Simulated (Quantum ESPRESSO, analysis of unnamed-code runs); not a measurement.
# Vibrations at C_P in AlP (F-43m) from displaced atoms (Quantum ESPRESSO)

Aim: the highest vibrational modes at C_P in AlP (F-43m), charge −1, from forces under small displacements. Model: a cell of 64 host atoms with 1 P taken out and 1 C put in.

Main program and level: Quantum ESPRESSO 7.5; Quantum ESPRESSO plane-wave DFT, PBE, GBRV 1.5 PBE potentials; relaxation and finite-displacement force constants of a defect supercell.

## Step 1: The structure

The cell holds 64 atoms: 32 Al, 31 P and 1 C. Its edges and angles: a = 11.011 Å, b = 11.011 Å, c = 11.011 Å, α = 90.0°, β = 90.0°, γ = 90.0°. It derives from AlP. Nearest the centre at fractional (0.375, 0.375, 0.375): C8 at 0.02 Å, Al34 at 2.36 Å, Al19 at 2.38 Å, Al57 at 2.39 Å, Al12 at 2.39 Å, P53 at 3.86 Å, P7 at 3.89 Å, P21 at 3.89 Å. The cell carries charge −1.

The host's cell was relaxed beforehand at this level; the supercell's shortest repeat is 11.0 Å, and it is sampled at the zone centre.

## Step 2: Relaxation

Harmonic modes want a structure without forces; the start is slightly displaced and has no symmetry.

Input file pw.in:

```
&CONTROL
  calculation = 'relax'
  prefix = 'pwscf'
  outdir = './tmp'
  pseudo_dir = './pseudo'
  tprnfor = .true.
  disk_io = 'low'
  nstep = 90
  forc_conv_thr = 0.00047
  etot_conv_thr = 0.0001
/
&SYSTEM
  ibrav = 0
  nat = 64
  ntyp = 3
  ecutwfc = 45
  ecutrho = 360
  nbnd = 136
  occupations = 'smearing'
  smearing = 'fd'
  degauss = 0.00073499
  tot_charge = -1
  nosym = .true.
/
&ELECTRONS
  conv_thr = 6d-08
  electron_maxstep = 100
  mixing_beta = 0.5
/
&IONS
  ion_dynamics = 'bfgs'
/
ATOMIC_SPECIES
Al    26.9815 al_pbe_v1.uspp.F.UPF
P     30.9738 p_pbe_v1.5.uspp.F.UPF
C     12.0110 c_pbe_v1.2.uspp.F.UPF
CELL_PARAMETERS angstrom
  11.0114430712    0.0000000000    0.0000000000
   0.0000000000    0.0000000000  -11.0114430712
   0.0000000000   11.0114430712    0.0000000000
ATOMIC_POSITIONS crystal
Al     0.0000016757    0.0003734359    0.0004069569
Al    -0.0012131814    0.2513508401    0.2493806387
Al     0.2500819288    0.0006704932    0.2518256670
Al     0.2491547771    0.2495138416    0.0006672723
P      0.1251435973    0.1250398474    0.3737324985
P      0.1259471554    0.3756233730    0.1231688850
P      0.3724101177    0.1275088470    0.1232433668
C      0.3746797543    0.3746304785    0.3732734600
Al     0.0002135294    0.0034283786    0.4997453591
Al    -0.0007338178    0.2498456483    0.7499339311
Al     0.2479156196    0.0013329575    0.7493491953
Al     0.2488981863    0.2511000393    0.5014451766
P      0.1249556983    0.1257949918    0.8762047329
P      0.1248478375    0.3749131152    0.6251504764
P      0.3733312053    0.1231489845    0.6251037197
P      0.3728924497    0.3748374136    0.8761706677
Al    -0.0008738233    0.4989616351    0.0027250060
Al    -0.0016336945    0.7492144223    0.2501015074
Al     0.2497428374    0.5000906112    0.2509302735
Al     0.2509089375    0.7509204001    0.0019595832
P      0.1252767193    0.6248266325    0.3743688735
P      0.1233827807    0.8752672619    0.1242108642
P      0.3762243135    0.6268029351    0.1265600435
P      0.3739175229    0.8777141126    0.3758812243
Al    -0.0006309389    0.4982876700    0.4998674739
Al     0.0009391193    0.7505020812    0.7495542636
Al     0.2496591790    0.5005830638    0.7520753811
Al     0.2495863207    0.7501645158    0.5004803036
P      0.1247312556    0.6250156948    0.8734823963
P      0.1243957451    0.8741103503    0.6265885217
P      0.3749671111    0.6254629769    0.6259104815
P      0.3764332268    0.8742053053    0.8749926446
Al     0.4982415203    0.0022997042    0.0004722542
Al     0.4972274357    0.2512258987    0.2495852357
Al     0.7502234759    0.0011329893    0.2530578507
Al     0.7491500520    0.2493284078    0.0002798052
P      0.6247596963    0.1240430914    0.3747194777
P      0.6257082282    0.3751078623    0.1235919069
P      0.8750480684    0.1246460422    0.1235635607
P      0.8738312751    0.3747374378    0.3763241680
Al     0.5001216550    0.0001615726    0.4991948898
Al     0.4972786315    0.2495057326    0.7484587749
Al     0.7471004249    0.0023785663    0.7511532664
Al     0.7510308438    0.2489388433    0.4988482476
P      0.6251783843    0.1232983855    0.8729064938
P      0.6269639213    0.3753731340    0.6249103593
P      0.8747822261    0.1235034839    0.6236716287
P      0.8742604621    0.3760806437    0.8749302674
Al     0.4991471512    0.4982875960   -0.0017405418
Al     0.4997900989    0.7499818490    0.2513157970
Al     0.7490540701    0.5007631575    0.2495549830
Al     0.7500108420    0.7504085591   -0.0005111957
P      0.6231220790    0.6227468109    0.3739008989
P      0.6240856332    0.8745404876    0.1235640931
P      0.8769170133    0.6252840525    0.1230193001
P      0.8741390058    0.8739988687    0.3726011053
Al     0.4999680642    0.5010248132    0.5000973195
Al     0.5006195158    0.7501946655    0.7492653588
Al     0.7484903058    0.4981807128    0.7483434014
Al     0.7493092122    0.7500460300    0.5003973326
P      0.6243990635    0.6241416893    0.8743080458
P      0.6245887901    0.8749697294    0.6247937005
P      0.8766026623    0.6244788145    0.6259270052
P      0.8742322922    0.8737065320    0.8731174556
K_POINTS gamma
```

Launch:

```bash
OMP_NUM_THREADS=1 mpirun -n 4 pw.x -in pw.in > pw.out
```

The log of the run:

```text
[shortened: banners, details of potentials and solvers, and blank lines are left out]
     gamma-point specific algorithms are used
     bravais-lattice index     =            0
     lattice parameter (alat)  =      20.8086  a.u.
     unit-cell volume          =    9010.0938 (a.u.)^3
     number of atoms/cell      =           64
     number of atomic types    =            3
     number of electrons       =       256.00
     number of Kohn-Sham states=          136
     kinetic-energy cutoff     =      45.0000  Ry
     charge density cutoff     =     360.0000  Ry
     scf convergence threshold =      6.0E-08
     mixing beta               =       0.5000
     number of iterations used =            8  plain     mixing
     energy convergence thresh.=      1.0E-04
     force convergence thresh. =      4.7E-04
     Exchange-correlation= SLA  PW   PBE  PBE
                           (   1   4   3   4   0   0   0)
     nstep                     =           90
     crystal axes: (cart. coord. in units of alat)
               a(1) = (   1.000000   0.000000   0.000000 )
               a(2) = (   0.000000   0.000000  -1.000000 )
               a(3) = (   0.000000   1.000000   0.000000 )
     PseudoPot. # 1 for Al read from file:
     al_pbe_v1.uspp.F.UPF
     Pseudo is Ultrasoft + core correction, Zval =  3.0
[...]
PseudoPot. # 2 for P  read from file:
     p_pbe_v1.5.uspp.F.UPF
     Pseudo is Ultrasoft + core correction, Zval =  5.0
[...]
PseudoPot. # 3 for C  read from file:
     c_pbe_v1.2.uspp.F.UPF
     Pseudo is Ultrasoft + core correction, Zval =  4.0
     atomic species   valence    mass     pseudopotential
     Al                3.00    26.98150     Al( 1.00)
     P                 5.00    30.97380     P ( 1.00)
     C                 4.00    12.01100     C ( 1.00)
     No symmetry found
     site n.     atom                  positions (alat units)
         1        Al     tau(   1) = (   0.0000017   0.0004070  -0.0003734  )
         2        Al     tau(   2) = (  -0.0012132   0.2493806  -0.2513508  )
         3        Al     tau(   3) = (   0.2500819   0.2518257  -0.0006705  )
         4        Al     tau(   4) = (   0.2491548   0.0006673  -0.2495138  )
[...]
number of k points=     1  Fermi-Dirac smearing, width (Ry)=  0.0007
                       cart. coord. in units 2pi/alat
        k(    1) = (   0.0000000   0.0000000   0.0000000), wk =   2.0000000
     Dense  grid:   519643 G-vectors     FFT dimensions: ( 125, 125, 125)
     Smooth grid:   183911 G-vectors     FFT dimensions: (  90,  90,  90)
     starting charge     254.9161, renormalised to     256.0000
     Self-consistent Calculation
     iteration #  1     ecut=    45.00 Ry     beta= 0.50
     total energy              =    -708.26798031 Ry
     estimated scf accuracy    <       3.79541193 Ry
     iteration #  2     ecut=    45.00 Ry     beta= 0.50
     total energy              =    -707.23234066 Ry
     estimated scf accuracy    <       9.27232793 Ry
     iteration #  3     ecut=    45.00 Ry     beta= 0.50
     total energy              =    -709.12678804 Ry
     estimated scf accuracy    <       1.93353929 Ry
[...]
estimated scf accuracy    <       0.00006150 Ry
     iteration # 10     ecut=    45.00 Ry     beta= 0.50
     total energy              =    -709.15995194 Ry
     estimated scf accuracy    <       0.00002195 Ry
[... 118 further cycles ...]
     iteration #  7     ecut=    45.00 Ry     beta= 0.50
     total energy              =    -709.35599995 Ry
     estimated scf accuracy    <          1.0E-09 Ry
     iteration #  8     ecut=    45.00 Ry     beta= 0.50
     End of self-consistent calculation
          k = 0.0000 0.0000 0.0000 ( 22981 PWs)   bands (ev):
    -6.6114  -5.7838  -5.7495  -5.7493  -5.7492  -5.7405  -5.7404  -5.1441
    -5.1266  -5.1264  -5.1259  -5.1028  -5.1025  -5.1024  -5.0998  -5.0995
    -5.0818  -5.0816  -5.0813  -4.9849  -4.9419  -4.9415  -4.9413  -4.3826
    -4.3655  -4.3653  -4.3026  -4.2793  -4.2792  -4.2789  -4.2561  -4.2560
[...]
the Fermi energy is     5.7551 ev
!    total energy              =    -709.35599995 Ry
     estimated scf accuracy    <          1.8E-10 Ry
     smearing contrib. (-TS)   =       0.00000000 Ry
     internal energy E=F+TS    =    -709.35599995 Ry
     The total energy is F=E-TS. E is the sum of the following terms:
     one-electron contribution =     101.06063909 Ry
     hartree contribution      =      63.19712211 Ry
     xc contribution           =    -325.22989307 Ry
     ewald contribution        =    -548.38386808 Ry
     convergence has been achieved in   8 iterations
     Forces acting on atoms (cartesian axes, Ry/au):
     atom    1 type  1   force =     0.00060321    0.00053448   -0.00068072
     atom    2 type  1   force =    -0.00016461    0.00019446    0.00022765
     atom    3 type  1   force =     0.00001976    0.00007639    0.00030717
     atom    4 type  1   force =     0.00015255   -0.00014591    0.00009982
[...]
Total force =     0.003026     Total SCF correction =     0.000026
     Energy error            =      3.1E-05 Ry
     Gradient error          =      6.8E-04 Ry/Bohr
     number of scf cycles    =  14
     number of bfgs steps    =  13
     energy             old  =    -709.3559692909 Ry
     energy             new  =    -709.3559999535 Ry
     CASE: energy            _new < energy            _old
     new trust radius        =       0.0028733634 bohr
     new conv_thr            =       0.0000000006 Ry
ATOMIC_POSITIONS (crystal)
Al              -0.0004174170        0.0000285408        0.0000809791
Al               0.0014209289        0.2504434849        0.2497847735
Al               0.2495925759        0.0022803579        0.2501510230
Al               0.2494426040        0.2503082049        0.0018576159
[...]
Self-consistent Calculation
     iteration #  1     ecut=    45.00 Ry     beta= 0.50
     total energy              =    -709.35601254 Ry
     estimated scf accuracy    <       0.00000538 Ry
     iteration #  2     ecut=    45.00 Ry     beta= 0.50
     total energy              =    -709.35601327 Ry
     estimated scf accuracy    <       0.00000673 Ry
     iteration #  3     ecut=    45.00 Ry     beta= 0.50
     total energy              =    -709.35601442 Ry
     estimated scf accuracy    <       0.00000021 Ry
[...]
estimated scf accuracy    <       0.00000002 Ry
     iteration #  6     ecut=    45.00 Ry     beta= 0.50
     total energy              =    -709.35601453 Ry
     estimated scf accuracy    <          8.6E-09 Ry
     iteration #  7     ecut=    45.00 Ry     beta= 0.50
     total energy              =    -709.35601453 Ry
     estimated scf accuracy    <          2.5E-09 Ry
     iteration #  8     ecut=    45.00 Ry     beta= 0.50
     End of self-consistent calculation
          k = 0.0000 0.0000 0.0000 ( 22981 PWs)   bands (ev):
    -6.6113  -5.7822  -5.7494  -5.7494  -5.7491  -5.7415  -5.7413  -5.1415
    -5.1270  -5.1267  -5.1266  -5.1025  -5.1023  -5.1020  -5.1013  -5.1011
    -5.0820  -5.0818  -5.0817  -4.9858  -4.9412  -4.9409  -4.9405  -4.3822
    -4.3661  -4.3660  -4.3025  -4.2789  -4.2788  -4.2787  -4.2560  -4.2559
[...]
the Fermi energy is     5.7552 ev
!    total energy              =    -709.35601453 Ry
     estimated scf accuracy    <          8.7E-11 Ry
     smearing contrib. (-TS)   =       0.00000000 Ry
     internal energy E=F+TS    =    -709.35601453 Ry
     The total energy is F=E-TS. E is the sum of the following terms:
     one-electron contribution =     101.04995152 Ry
     hartree contribution      =      63.20256601 Ry
     xc contribution           =    -325.23015092 Ry
     ewald contribution        =    -548.37838115 Ry
     convergence has been achieved in   8 iterations
     Forces acting on atoms (cartesian axes, Ry/au):
     atom    1 type  1   force =     0.00039568    0.00026616   -0.00038539
     atom    2 type  1   force =    -0.00007256    0.00015043    0.00016778
     atom    3 type  1   force =     0.00001253    0.00001576    0.00029455
     atom    4 type  1   force =     0.00017008   -0.00013616    0.00005677
[...]
Total force =     0.002067     Total SCF correction =     0.000015
     Energy error            =      1.5E-05 Ry
     Gradient error          =      4.0E-04 Ry/Bohr
     bfgs converged in  15 scf cycles and  14 bfgs steps
     (criteria: energy <  1.0E-04 Ry, force <  4.7E-04 Ry/Bohr)
     End of BFGS Geometry Optimization
     Final energy             =    -709.3560145319 Ry
Begin final coordinates
ATOMIC_POSITIONS (crystal)
Al              -0.0004174170        0.0000285408        0.0000809791
Al               0.0014209289        0.2504434849        0.2497847735
Al               0.2495925759        0.0022803579        0.2501510230
Al               0.2494426040        0.2503082049        0.0018576159
[...]
End final coordinates
   JOB DONE.
```

It took 13 min on 4 MPI ranks of Arm Neoverse V1, shared host; peak memory 2.9 GiB; 52 min of CPU time.

Step by step:

| step | energy less that of the first step (eV) |
| --- | --- |
| 0 | 0.0000 |
| 1 | -0.7747 |
| 2 | -1.4469 |
| 3 | -2.1473 |
| 4 | -2.4469 |
| 5 | -2.5202 |
| 6 | -2.5886 |
| 7 | -2.6356 |
| 8 | -2.6567 |
| 9 | -2.6612 |
| 10 | -2.6651 |
| 11 | -2.6663 |
| 12 | -2.6669 |
| 13 | -2.6673 |
| 14 | -2.6675 |

The atoms that moved most (Å):

| atom | dx | dy | dz | length |
| --- | --- | --- | --- | --- |
| Al57 | -0.211 | -0.209 | 0.218 | 0.368 |
| Al12 | 0.214 | -0.224 | -0.197 | 0.367 |
| Al19 | 0.207 | 0.197 | 0.206 | 0.352 |
| Al34 | -0.183 | 0.211 | -0.196 | 0.341 |
| P46 | -0.080 | -0.055 | -0.010 | 0.098 |
| P38 | -0.066 | 0.067 | 0.016 | 0.096 |
| P15 | -0.004 | -0.057 | -0.073 | 0.093 |
| P37 | -0.057 | -0.015 | -0.064 | 0.087 |

From the first step to the last the energy fell by 2.668 eV, and the largest move was 0.37 Å (Al57 and 1 other atom alike).

## Step 3: Displaced atoms

Forces at +u and −u give one row of force constants by a central difference; the threshold is tighter, since small differences of forces are read.

5 atoms, the light atom and those nearest to it (C8, Al12, Al19, Al34 and Al57) are moved by ±0.015 Å along x, y and z, one at a time: 30 runs. The first:

Input file pw.in:

```
&CONTROL
  calculation = 'scf'
  prefix = 'pwscf'
  outdir = './tmp'
  pseudo_dir = './pseudo'
  tprnfor = .true.
  disk_io = 'low'
/
&SYSTEM
  ibrav = 0
  nat = 64
  ntyp = 3
  ecutwfc = 45
  ecutrho = 360
  nbnd = 136
  occupations = 'smearing'
  smearing = 'fd'
  degauss = 0.00073499
  tot_charge = -1
  nosym = .true.
/
&ELECTRONS
  conv_thr = 1d-09
  electron_maxstep = 100
  mixing_beta = 0.5
  startingpot = 'file'
  startingwfc = 'file'
/
ATOMIC_SPECIES
Al    26.9815 al_pbe_v1.uspp.F.UPF
P     30.9738 p_pbe_v1.5.uspp.F.UPF
C     12.0110 c_pbe_v1.2.uspp.F.UPF
CELL_PARAMETERS angstrom
  11.0114430712    0.0000000000    0.0000000000
   0.0000000000    0.0000000000  -11.0114430712
   0.0000000000   11.0114430712    0.0000000000
ATOMIC_POSITIONS crystal
Al    -0.0004174170    0.0000285408    0.0000809791
Al     0.0014209289    0.2504434849    0.2497847735
[... 5 atom lines left out ...]
C      0.3759434150    0.3751873668    0.3750007466
[... 3 atom lines left out ...]
Al     0.2683288118    0.2690249979    0.4810798676
[... 6 atom lines left out ...]
Al     0.2685612322    0.4814031375    0.2688261838
[... 14 atom lines left out ...]
Al     0.4806266277    0.2690269330    0.2687187252
[... 11 atom lines left out ...]
P      0.6196875981    0.3762386110    0.6198812928
[... 10 atom lines left out ...]
Al     0.4808129730    0.4812681716    0.4811125814
[... 6 atom lines left out ...]
P      0.8744069114    0.8750471127    0.8747317829
K_POINTS gamma
```

The log of the run:

```text
[shortened: banners, details of potentials and solvers, and blank lines are left out]
[banner, memory and clock lines left out]
     gamma-point specific algorithms are used
     bravais-lattice index     =            0
     lattice parameter (alat)  =      20.8086  a.u.
     unit-cell volume          =    9010.0938 (a.u.)^3
     number of atoms/cell      =           64
     number of atomic types    =            3
     number of electrons       =       256.00
     number of Kohn-Sham states=          136
     kinetic-energy cutoff     =      45.0000  Ry
     charge density cutoff     =     360.0000  Ry
     scf convergence threshold =      1.0E-09
     mixing beta               =       0.5000
     number of iterations used =            8  plain     mixing
     Exchange-correlation= SLA  PW   PBE  PBE
                           (   1   4   3   4   0   0   0)
     crystal axes: (cart. coord. in units of alat)
               a(1) = (   1.000000   0.000000   0.000000 )
[...]
The initial density is read from file :
     ./tmp/pwscf.save/charge-density
     Self-consistent Calculation
     iteration #  1     ecut=    45.00 Ry     beta= 0.50
     total energy              =    -709.35355113 Ry
     estimated scf accuracy    <       0.00837600 Ry
     iteration #  2     ecut=    45.00 Ry     beta= 0.50
[...]
total energy              =    -709.35589931 Ry
     estimated scf accuracy    <          4.2E-09 Ry
     iteration # 11     ecut=    45.00 Ry     beta= 0.50
[...]
k = 0.0000 0.0000 0.0000 ( 22981 PWs)   bands (ev):
    -6.6113  -5.7822  -5.7495  -5.7494  -5.7490  -5.7415  -5.7413  -5.1417
[...]
the Fermi energy is     5.7552 ev
!    total energy              =    -709.35589931 Ry
     estimated scf accuracy    <          7.8E-10 Ry
[...]
convergence has been achieved in  11 iterations
     Forces acting on atoms (cartesian axes, Ry/au):
     atom    1 type  1   force =     0.00035989    0.00027538   -0.00039466
[...]
Total force =     0.009618     Total SCF correction =     0.000055
```

Run time: 56 s. Hardware: 4 MPI ranks; peak memory 2.9 GiB; 3.7 min of CPU time.

Force on C8 when it is itself moved (eV/Å):

| move | Fx | Fy | Fz |
| --- | --- | --- | --- |
| −x | 0.2108 | -0.0037 | 0.0050 |
| +x | -0.2096 | -0.0042 | 0.0051 |
| −y | 0.0009 | 0.2064 | 0.0051 |
| +y | 0.0004 | -0.2143 | 0.0051 |
| −z | 0.0005 | -0.0039 | 0.2154 |
| +z | 0.0007 | -0.0040 | -0.2052 |

The 30 runs took 28 min together.

## Step 4: The modes

The force constants among the moved atoms are symmetrised, corrected on the diagonal by the sum over all atoms, weighted by the masses and diagonalised.

Frequencies (cm⁻¹): 228, 228, 228, 276, 276, 276, 313, 313, 314, 314, 314, 405, 609, 609, 609.

The highest, neighbours within 1.3 cm⁻¹ together:

| mode (cm⁻¹) | modes | mostly on | share |
| --- | --- | --- | --- |
| 609 | 3 | C8 | 0.83 |
| 405 | 1 | 4 Al atoms | 1.00 |
| 314 | 3 | 4 Al atoms | 0.99 |
| 313 | 2 | 4 Al atoms | 1.00 |
| 276 | 3 | 4 Al atoms | 1.00 |

With one mass changed (modes that lie mostly on that atom and can be followed):

| atom | new mass (u) | mode (cm⁻¹) | with the new mass (cm⁻¹) | old over new |
| --- | --- | --- | --- | --- |
| C8 | 13.003 | 610 | 590 | 1.033 |
| C8 | 13.003 | 609 | 590 | 1.033 |
| C8 | 13.003 | 609 | 589 | 1.033 |

## Step 5: Outcome

* atoms displaced: 5
* highest modes: 609 (3 modes), 405, 314 (3 modes), 313 (2 modes) cm⁻¹
* highest mode lies on: C8, share 0.83

The highest mode lies at 609 cm⁻¹, with a share of 0.83 on C8. In the relaxed cell the nearest neighbours of C8 are Al19 at 2.02 Å, Al57 at 2.02 Å and Al34 at 2.02 Å. A mass of 13.00 u on C8 moves the 610 cm⁻¹ mode to 590 cm⁻¹, a ratio of 1.033 against 1.040 for the atom alone on a fixed wall. The host's spectrum isn't part of this session; modes inside it are discrete here only because the other atoms are held. The runs told in this session's steps took 41 min of wall time together, on 4 MPI ranks. Limits: harmonic modes at zero temperature, one cell at the zone centre, and PBE's own bond lengths, which move frequencies by a few per cent; hydrogen in a bridge or a short hydrogen bond is strongly anharmonic, and modes on the outer displaced atoms depend on the cut.

[Logs are printed without paths, hosts, clocks, repeated set-up lines and the standing remarks that a program may print on its own settings, such as how far it seeks lower states.]

[Hosts, paths, dates, database ids (printed as entryN), source tags and the programs' standing remarks are cut or masked in the printed files.]
